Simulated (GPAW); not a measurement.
## Ni (Nickel, Fm-3m): the Ni K absorption edge

How does the Ni K edge of Ni (Nickel, Fm-3m) move when the bonds are compressed or stretched?

Calculated with GPAW 26.7.0; X-ray absorption from dipole matrix elements to empty bands, plane-wave PAW RPBE.

This is a report of a sequence of runs, with most program output left out.

## Step 1: The structure

It takes space group Fm-3m (No. 225, cubic). The conventional cell has a = 3.524 Å, b = 3.524 Å, c = 3.524 Å, α = 90.00°, β = 90.00°, γ = 90.00°. Nearest to Ni lie 12 Ni at 2.49 Å.

## Step 2: Ground state of the crystal

A plain self-consistent run shows whether there is a gap and which moments survive; both decide the set-up of the core-hole run.

scf.py

```python
import numpy as np
from ase import Atoms
from ase.parallel import parprint, paropen
from gpaw import GPAW, PW, FermiDirac, Mixer, MixerDif, setup_paths
from gpaw.test import gen
setup_paths.insert(0, '.')
gen('Ni', name='nch1s', xcname='RPBE', corehole=(1, 0, 0), write_xml=True)
from gpaw.mpi import world
world.barrier()

atoms = Atoms('Ni',
    cell=[[0, 1.761935, 1.761935],
     [1.761935, 0, 1.761935],
     [1.761935, 1.761935, 0]],
    scaled_positions=[[0, 0, 0]],
    magmoms=[2.0],
    pbc=True)
atoms.calc = calc = GPAW(legacy_gpaw=True, mode=PW(430, force_complex_dtype=True), xc='RPBE', setups={0: 'nch1s'},
    kpts={'size': (12, 12, 12), 'gamma': True}, occupations=FermiDirac(0.05),
    charge=0, mixer=MixerDif(0.05, 8, 50), maxiter=150,
    convergence={'density': 0.0001, 'eigenstates': 1e-6}, txt='scf.txt')
energy = atoms.get_potential_energy() + calc.get_reference_energy()
ef = calc.get_fermi_level()
out = dict(energy=energy, fermi=ef, forces=atoms.get_forces().tolist(), magmoms=atoms.get_magnetic_moments().tolist())
parprint(f'all-electron energy {energy:.4f} eV, Fermi level {ef:.4f} eV')
ev = np.array([[calc.get_eigenvalues(k, s) for k in range(len(calc.get_ibz_k_points()))] for s in range(calc.get_number_of_spins())])
out['homo'], out['lumo'], out['counts'] = ev[ev < ef].max(), ev[ev > ef].min(), sorted(set((ev < ef).sum((0, 2)).tolist()))
out['filled'] = (ev[:, 0] < ef).sum(1).tolist()
import json
with paropen('out.json', 'w') as f:
    json.dump(out, f)
```

Command:

```
$ OMP_NUM_THREADS=1 mpirun -n 4 gpaw python scf.py
```

Run time: 4 s. Hardware: 4 MPI ranks of AMD EPYC 9R45 (Zen 5), shared host; peak memory 0.18 GiB.

The mesh shows no gap, so the system is treated as a metal and the core electron is put at the Fermi level (neutral cell).

Site moments (μB): 0.74.

## Step 3: Supercell without a hole, the energy reference

The photon energy needs a difference of total energies, so the cell and mesh of the coming hole run are first run without a hole.

scf.py, as its differences from that of step 2:

```diff
@@ -10,11 +10,23 @@
 
-atoms = Atoms('Ni',
-    cell=[[0, 1.761935, 1.761935],
-     [1.761935, 0, 1.761935],
-     [1.761935, 1.761935, 0]],
-    scaled_positions=[[0, 0, 0]],
-    magmoms=[2.0],
+atoms = Atoms('Ni13',
+    cell=[[-1.761935, 5.285805, 0],
+     [0, -1.761935, 5.285805],
+     [5.285805, 0, -1.761935]],
+    scaled_positions=[[0, 0, 0],
+     [0.38461538, 0.15384615, 0.46153846],
+     [0.15384615, 0.46153846, 0.38461538],
+     [0.46153846, 0.38461538, 0.15384615],
+     [0.76923077, 0.30769231, 0.92307692],
+     [0.53846154, 0.61538462, 0.84615385],
+     [0.30769231, 0.92307692, 0.76923077],
+     [0.84615385, 0.53846154, 0.61538462],
+     [0.61538462, 0.84615385, 0.53846154],
+     [0.92307692, 0.76923077, 0.30769231],
+     [0.07692308, 0.23076923, 0.69230769],
+     [0.69230769, 0.07692308, 0.23076923],
+     [0.23076923, 0.69230769, 0.07692308]],
+    magmoms=[2.0, 2.0, 2.0, 2.0, 2.0, 2.0, 2.0, 2.0, 2.0, 2.0, 2.0, 2.0, 2.0],
     pbc=True)
 atoms.calc = calc = GPAW(legacy_gpaw=True, mode=PW(430, force_complex_dtype=True), xc='RPBE', setups={0: 'nch1s'},
-    kpts={'size': (12, 12, 12), 'gamma': True}, occupations=FermiDirac(0.05),
+    kpts={'size': (5, 5, 5), 'gamma': True}, occupations=FermiDirac(0.1),
     charge=0, mixer=MixerDif(0.05, 8, 50), maxiter=150,
```

It took 71 s on 4 MPI ranks; peak memory 0.55 GiB.

Reference energy: -537943.629 eV with the cores included.

## Step 4: Spectrum with XCH, Ni atom 1

The holes are 5.6 Å apart. In GPAW the data set carries the hole's charge, so charge=0 means a charged cell and charge=-1 a neutral one. The excited electron is kept in the cell, where it fills the lowest empty states and screens the hole. After the field has converged, empty bands are computed with the density fixed and the dipole matrix elements are summed.

The absorber has 12 Ni at 2.49 Å (cuboctahedral, site symmetry m-3m).

xas.py

```python
import numpy as np
from ase import Atoms
from ase.parallel import parprint, paropen
from gpaw import GPAW, PW, FermiDirac, Mixer, MixerDif, setup_paths
from gpaw.test import gen
setup_paths.insert(0, '.')
gen('Ni', name='fch1s', xcname='RPBE', corehole=(1, 0, 1), write_xml=True)
from gpaw.mpi import world
world.barrier()

atoms = Atoms('Ni13',
    cell=[[-1.761935, 5.285805, 0],
     [0, -1.761935, 5.285805],
     [5.285805, 0, -1.761935]],
    scaled_positions=[[0, 0, 0],
     [0.38461538, 0.15384615, 0.46153846],
     [0.15384615, 0.46153846, 0.38461538],
     [0.46153846, 0.38461538, 0.15384615],
     [0.76923077, 0.30769231, 0.92307692],
     [0.53846154, 0.61538462, 0.84615385],
     [0.30769231, 0.92307692, 0.76923077],
     [0.84615385, 0.53846154, 0.61538462],
     [0.61538462, 0.84615385, 0.53846154],
     [0.92307692, 0.76923077, 0.30769231],
     [0.07692308, 0.23076923, 0.69230769],
     [0.69230769, 0.07692308, 0.23076923],
     [0.23076923, 0.69230769, 0.07692308]],
    magmoms=[2.0, 2.0, 2.0, 2.0, 2.0, 2.0, 2.0, 2.0, 2.0, 2.0, 2.0, 2.0, 2.0],
    pbc=True)
atoms.calc = calc = GPAW(legacy_gpaw=True, mode=PW(430, force_complex_dtype=True), xc='RPBE', setups={0: 'fch1s'},
    kpts={'size': (5, 5, 5), 'gamma': True}, occupations=FermiDirac(0.1),
    charge=-1, mixer=MixerDif(0.05, 8, 50), maxiter=150,
    convergence={'density': 0.0001, 'eigenstates': 1e-6}, txt='scf.txt')
energy = atoms.get_potential_energy() + calc.get_reference_energy()
ef = calc.get_fermi_level()
out = dict(energy=energy, fermi=ef, forces=atoms.get_forces().tolist(), magmoms=atoms.get_magnetic_moments().tolist())
parprint(f'all-electron energy {energy:.4f} eV, Fermi level {ef:.4f} eV')
ev = np.array([[calc.get_eigenvalues(k, s) for k in range(len(calc.get_ibz_k_points()))] for s in range(calc.get_number_of_spins())])
out['homo'], out['lumo'], out['counts'] = ev[ev < ef].max(), ev[ev > ef].min(), sorted(set((ev < ef).sum((0, 2)).tolist()))
out['filled'] = (ev[:, 0] < ef).sum(1).tolist()

from ase.units import Ha
from gpaw.xas import dipole_matrix_elements
nb = int(calc.get_number_of_electrons() / 2) + 153
top, nb = nb, nb + 8 + nb // 12
nscf = calc.fixed_density(kpts={'size': (7, 7, 7), 'gamma': True}, nbands=nb,
    convergence={'bands': top, 'eigenstates': 5e-3}, maxiter=60, txt='nscf.txt')
cell = atoms.cell.array
ops = [cell.T @ U.T @ np.linalg.inv(cell.T) for U in nscf.wfs.kd.symmetry.op_scc]
E = np.arange(-6, 34, 0.1)
fwhm = np.interp(E, [4, 25], [1.44, 3.5])
Y, X, zero, highest = 0, 0, 1e9, 1e9
for spin in range(nscf.get_number_of_spins()):
    wfs = nscf.wfs
    mine = wfs.bd.get_slice()  # this rank's bands
    A = dipole_matrix_elements(wfs.setups[0])
    eps = np.zeros((wfs.kd.nibzkpts, nb))
    d = np.zeros((3, A.shape[1], wfs.kd.nibzkpts, nb), complex)
    for kpt in wfs.kpt_u:
        if kpt.s == spin and 0 in kpt.P_ani:
            eps[kpt.k, mine] = kpt.eps_n * Ha
            d[:, :, kpt.k, mine] = (kpt.weight * wfs.nspins / 2) ** 0.5 * np.inner(A, kpt.P_ani[0])
    world.sum(eps)
    world.sum(d)
    T = np.einsum('amkn,bmkn->abkn', d, d.conj()).real
    T = sum(np.einsum('ai,ijkn,bj->abkn', R, T, R) for R in ops) / len(ops)
    empty = eps > ef
    zero, highest = min(zero, eps[empty].min()), min(highest, eps[:, top - 1].min())
    lines = [(eps, T, empty)] if spin == 0 else lines + [(eps, T, empty)]
for eps, T, empty in lines:
    f = np.einsum('aakn->akn', T).reshape(3, -1)
    x = eps.ravel() - zero
    w = np.interp(x, E, fwhm) / 2.35482
    g = np.exp(-0.5 * ((E[:, None] - x) / w) ** 2) / (w * (2 * np.pi) ** 0.5)
    Y = Y + (f * empty.ravel()) @ g.T
    X = X + (f * ~empty.ravel()) @ g.T
out.update(E=E.round(2).tolist(), xas=Y.tolist(), xes=X.tolist(), zero=zero, valid=highest - zero, nk=len(eps), nb=nb)
for i in range(0, len(E), 10):
    parprint(f'{E[i]:7.2f}', *(f'{v:10.3e}' for v in Y[:, i]))
import json
with paropen('out.json', 'w') as f:
    json.dump(out, f)
```

Command:

```
$ OMP_NUM_THREADS=1 mpirun -n 4 gpaw python xas.py
```

Run time: 6 min. Hardware: 4 MPI ranks; peak memory 1.2 GiB; 24 min of CPU time.

The Ni K spectrum, Ni atom 1, excited-electron core hole (neutral cell) (energy from the lowest empty level; intensity scaled to a mean of 1 over the first 20 eV):

```tsv
E (eV)	intensity
-2.0	0.00
-1.0	0.02
0.0	0.20
1.0	0.52
2.0	0.72
3.0	0.80
4.0	0.74
5.0	0.59
6.0	0.57
7.0	0.71
8.0	0.78
9.0	0.81
10.0	0.88
11.0	1.01
12.0	1.18
13.0	1.35
14.0	1.54
15.0	1.63
16.0	1.58
17.0	1.44
18.0	1.29
19.0	1.16
20.0	1.06
21.0	1.05
22.0	1.16
23.0	1.32
24.0	1.42
25.0	1.38
26.0	1.27
27.0	1.17
28.0	1.13
29.0	1.12
30.0	1.06
31.0	0.97
32.0	0.89
```

Main maxima below 30 eV (height): 3.0 eV (0.80), 15.1 eV (1.63) and 24.2 eV (1.42). A K edge sees empty p states, which here mix into the lowest empty bands, so that weight starts at the zero.

The total-energy difference is 8330.13 eV. The tabulated edge of the element is 8333 eV. The functional leaves an error of a few eV in such absolute values.

## Step 5: Supercell without a hole, the energy reference

The cell changes for the next run, so it gets a reference energy of its own.

The cell differs from the one that the last finished run ended in (a 5.572 → 5.458 Å, b 5.572 → 5.458 Å, c 5.572 → 5.458 Å).

scf.py, as its differences from that of step 3:

```diff
@@ -11,5 +11,5 @@
 atoms = Atoms('Ni13',
-    cell=[[-1.761935, 5.285805, 0],
-     [0, -1.761935, 5.285805],
-     [5.285805, 0, -1.761935]],
+    cell=[[-1.72596705, 5.17790115, 0],
+     [0, -1.72596705, 5.17790115],
+     [5.17790115, 0, -1.72596705]],
     scaled_positions=[[0, 0, 0],
```

Command:

```
$ OMP_NUM_THREADS=1 mpirun -n 4 gpaw python scf.py
```

Wall time 71 s (4 MPI ranks); peak memory 0.55 GiB.

Reference energy: -537942.863 eV with the cores included.

## Step 6: Spectrum with XCH, Ni atom 1

Shorter bonds are expected to push antibonding states and scattering resonances up, and longer ones down; the cell is scaled to test that.

Changed against the first core-hole run: volume scale from 1 to 0.94.

xas.py, as its differences from that of step 4:

```diff
@@ -11,5 +11,5 @@
 atoms = Atoms('Ni13',
-    cell=[[-1.761935, 5.285805, 0],
-     [0, -1.761935, 5.285805],
-     [5.285805, 0, -1.761935]],
+    cell=[[-1.72596705, 5.17790115, 0],
+     [0, -1.72596705, 5.17790115],
+     [5.17790115, 0, -1.72596705]],
     scaled_positions=[[0, 0, 0],
@@ -43,3 +43,3 @@
 from gpaw.xas import dipole_matrix_elements
-nb = int(calc.get_number_of_electrons() / 2) + 153
+nb = int(calc.get_number_of_electrons() / 2) + 148
 top, nb = nb, nb + 8 + nb // 12
```

Command:

```
$ OMP_NUM_THREADS=1 mpirun -n 4 gpaw python xas.py
```

Elapsed: 5.8 min, on 4 MPI ranks; peak memory 1.2 GiB.

```tsv
E (eV)	first run	this run
-2.0	0.00	0.00
-1.0	0.02	0.02
0.0	0.20	0.20
1.0	0.52	0.52
2.0	0.72	0.73
3.0	0.80	0.83
4.0	0.74	0.78
5.0	0.59	0.64
6.0	0.57	0.54
7.0	0.71	0.67
8.0	0.78	0.79
9.0	0.81	0.81
10.0	0.88	0.85
11.0	1.01	0.95
12.0	1.18	1.09
13.0	1.35	1.25
14.0	1.54	1.44
15.0	1.63	1.60
16.0	1.58	1.62
17.0	1.44	1.53
18.0	1.29	1.39
19.0	1.16	1.24
20.0	1.06	1.11
21.0	1.05	1.03
22.0	1.16	1.05
23.0	1.32	1.17
24.0	1.42	1.32
25.0	1.38	1.40
26.0	1.27	1.36
27.0	1.17	1.24
28.0	1.13	1.13
29.0	1.12	1.11
30.0	1.06	1.12
31.0	0.97	1.10
32.0	0.89	1.01
```

The scaled spectrum changes by 6 % r.m.s. The highest intensity below 24 eV goes from 15.1 eV (1.63) to 15.7 eV (1.63).

The photon energy of the zero moves by +0.08 eV.

## Step 7: Supercell without a hole, the energy reference

The cell differs from the one that the last finished run ended in (a 5.458 → 5.515 Å, b 5.458 → 5.515 Å, c 5.458 → 5.515 Å).

scf.py, as its differences from that of step 5:

```diff
@@ -11,5 +11,5 @@
 atoms = Atoms('Ni13',
-    cell=[[-1.72596705, 5.17790115, 0],
-     [0, -1.72596705, 5.17790115],
-     [5.17790115, 0, -1.72596705]],
+    cell=[[-1.74413646, 5.23240938, 0],
+     [0, -1.74413646, 5.23240938],
+     [5.23240938, 0, -1.74413646]],
     scaled_positions=[[0, 0, 0],
```

Command:

```
$ OMP_NUM_THREADS=1 mpirun -n 4 gpaw python scf.py
```

Elapsed: 83 s, on 4 MPI ranks; peak memory 0.56 GiB; 5.5 min of CPU time.

Reference energy: -537943.351 eV with the cores included.

## Step 8: Spectrum with XCH, Ni atom 1

Changed against the first core-hole run: volume scale from 1 to 0.97.

xas.py, as its differences from that of step 6:

```diff
@@ -11,5 +11,5 @@
 atoms = Atoms('Ni13',
-    cell=[[-1.72596705, 5.17790115, 0],
-     [0, -1.72596705, 5.17790115],
-     [5.17790115, 0, -1.72596705]],
+    cell=[[-1.74413646, 5.23240938, 0],
+     [0, -1.74413646, 5.23240938],
+     [5.23240938, 0, -1.74413646]],
     scaled_positions=[[0, 0, 0],
@@ -43,3 +43,3 @@
 from gpaw.xas import dipole_matrix_elements
-nb = int(calc.get_number_of_electrons() / 2) + 148
+nb = int(calc.get_number_of_electrons() / 2) + 150
 top, nb = nb, nb + 8 + nb // 12
```

Command:

```
$ OMP_NUM_THREADS=1 mpirun -n 4 gpaw python xas.py
```

Elapsed: 6.5 min, on 4 MPI ranks; peak memory 1.2 GiB; 26 min of CPU time.

```tsv
E (eV)	first run	this run
-2.0	0.00	0.00
-1.0	0.02	0.02
0.0	0.20	0.20
1.0	0.52	0.52
2.0	0.72	0.72
3.0	0.80	0.81
4.0	0.74	0.76
5.0	0.59	0.61
6.0	0.57	0.55
7.0	0.71	0.69
8.0	0.78	0.79
9.0	0.81	0.81
10.0	0.88	0.87
11.0	1.01	0.98
12.0	1.18	1.13
13.0	1.35	1.30
14.0	1.54	1.49
15.0	1.63	1.62
16.0	1.58	1.61
17.0	1.44	1.49
18.0	1.29	1.34
19.0	1.16	1.19
20.0	1.06	1.08
21.0	1.05	1.03
22.0	1.16	1.10
23.0	1.32	1.25
24.0	1.42	1.38
25.0	1.38	1.40
26.0	1.27	1.31
27.0	1.17	1.19
28.0	1.13	1.13
29.0	1.12	1.12
30.0	1.06	1.11
31.0	0.97	1.04
32.0	0.89	0.94
```

Against the first run the r.m.s. difference is 3 %. The highest intensity below 24 eV goes from 15.1 eV (1.63) to 15.4 eV (1.63).

The photon energy of the zero moves by +0.04 eV.

## Step 9: Supercell without a hole, the energy reference

The cell differs from the one that the last finished run ended in (a 5.515 → 5.627 Å, b 5.515 → 5.627 Å, c 5.515 → 5.627 Å).

scf.py, as its differences from that of step 7:

```diff
@@ -11,5 +11,5 @@
 atoms = Atoms('Ni13',
-    cell=[[-1.74413646, 5.23240938, 0],
-     [0, -1.74413646, 5.23240938],
-     [5.23240938, 0, -1.74413646]],
+    cell=[[-1.77938104, 5.33814311, 0],
+     [0, -1.77938104, 5.33814311],
+     [5.33814311, 0, -1.77938104]],
     scaled_positions=[[0, 0, 0],
```

Command:

```
$ OMP_NUM_THREADS=1 mpirun -n 4 gpaw python scf.py
```

Run time: 83 s. Hardware: 4 MPI ranks; peak memory 0.54 GiB.

Reference energy: -537943.735 eV with the cores included.

## Step 10: Spectrum with XCH, Ni atom 1

Changed against the first core-hole run: volume scale from 1 to 1.03.

xas.py, as its differences from that of step 8:

```diff
@@ -11,5 +11,5 @@
 atoms = Atoms('Ni13',
-    cell=[[-1.74413646, 5.23240938, 0],
-     [0, -1.74413646, 5.23240938],
-     [5.23240938, 0, -1.74413646]],
+    cell=[[-1.77938104, 5.33814311, 0],
+     [0, -1.77938104, 5.33814311],
+     [5.33814311, 0, -1.77938104]],
     scaled_positions=[[0, 0, 0],
@@ -43,3 +43,3 @@
 from gpaw.xas import dipole_matrix_elements
-nb = int(calc.get_number_of_electrons() / 2) + 150
+nb = int(calc.get_number_of_electrons() / 2) + 155
 top, nb = nb, nb + 8 + nb // 12
```

Command:

```
$ OMP_NUM_THREADS=1 mpirun -n 4 gpaw python xas.py
```

Wall time 6.8 min (4 MPI ranks); peak memory 1.2 GiB.

```tsv
E (eV)	first run	this run
-2.0	0.00	0.00
-1.0	0.02	0.02
0.0	0.20	0.20
1.0	0.52	0.51
2.0	0.72	0.71
3.0	0.80	0.78
4.0	0.74	0.72
5.0	0.59	0.57
6.0	0.57	0.59
7.0	0.71	0.72
8.0	0.78	0.78
9.0	0.81	0.81
10.0	0.88	0.90
11.0	1.01	1.05
12.0	1.18	1.22
13.0	1.35	1.41
14.0	1.54	1.58
15.0	1.63	1.63
16.0	1.58	1.55
17.0	1.44	1.40
18.0	1.29	1.25
19.0	1.16	1.12
20.0	1.06	1.05
21.0	1.05	1.09
22.0	1.16	1.24
23.0	1.32	1.39
24.0	1.42	1.43
25.0	1.38	1.35
26.0	1.27	1.23
27.0	1.17	1.15
28.0	1.13	1.13
29.0	1.12	1.09
30.0	1.06	1.00
31.0	0.97	0.91
32.0	0.89	0.86
```

The scaled spectrum changes by 3 % r.m.s. The highest intensity below 24 eV goes from 15.1 eV (1.63) to 14.8 eV (1.63).

The photon energy of the zero moves by -0.04 eV.

## Step 11: Supercell without a hole, the energy reference

The cell differs from the one that the last finished run ended in (a 5.627 → 5.681 Å, b 5.627 → 5.681 Å, c 5.627 → 5.681 Å).

scf.py, as its differences from that of step 9:

```diff
@@ -11,5 +11,5 @@
 atoms = Atoms('Ni13',
-    cell=[[-1.77938104, 5.33814311, 0],
-     [0, -1.77938104, 5.33814311],
-     [5.33814311, 0, -1.77938104]],
+    cell=[[-1.79649152, 5.38947455, 0],
+     [0, -1.79649152, 5.38947455],
+     [5.38947455, 0, -1.79649152]],
     scaled_positions=[[0, 0, 0],
```

Command:

```
$ OMP_NUM_THREADS=1 mpirun -n 4 gpaw python scf.py
```

Run time: 74 s. Hardware: 4 MPI ranks; peak memory 0.56 GiB; 4.9 min of CPU time.

Reference energy: -537943.693 eV with the cores included.

(Continued in part 2 of 2.)

[Logs are printed without paths, hosts, clocks, repeated set-up lines and the standing remarks that a program may print on its own settings, such as how far it seeks lower states.]

[Hosts, paths, dates, database ids (printed as entryN), source tags and the programs' standing remarks are cut or masked in the printed files.]

[Lists of maxima count a maximum above −3 eV only where it reaches 4 % of the highest in the window and stands out from its surroundings by 2 % of it (1.5 % where it reaches 55 %); shoulders and weaker maxima are passed over, and of the rest the first, up to two pre-edge ones and the few strongest are named.]
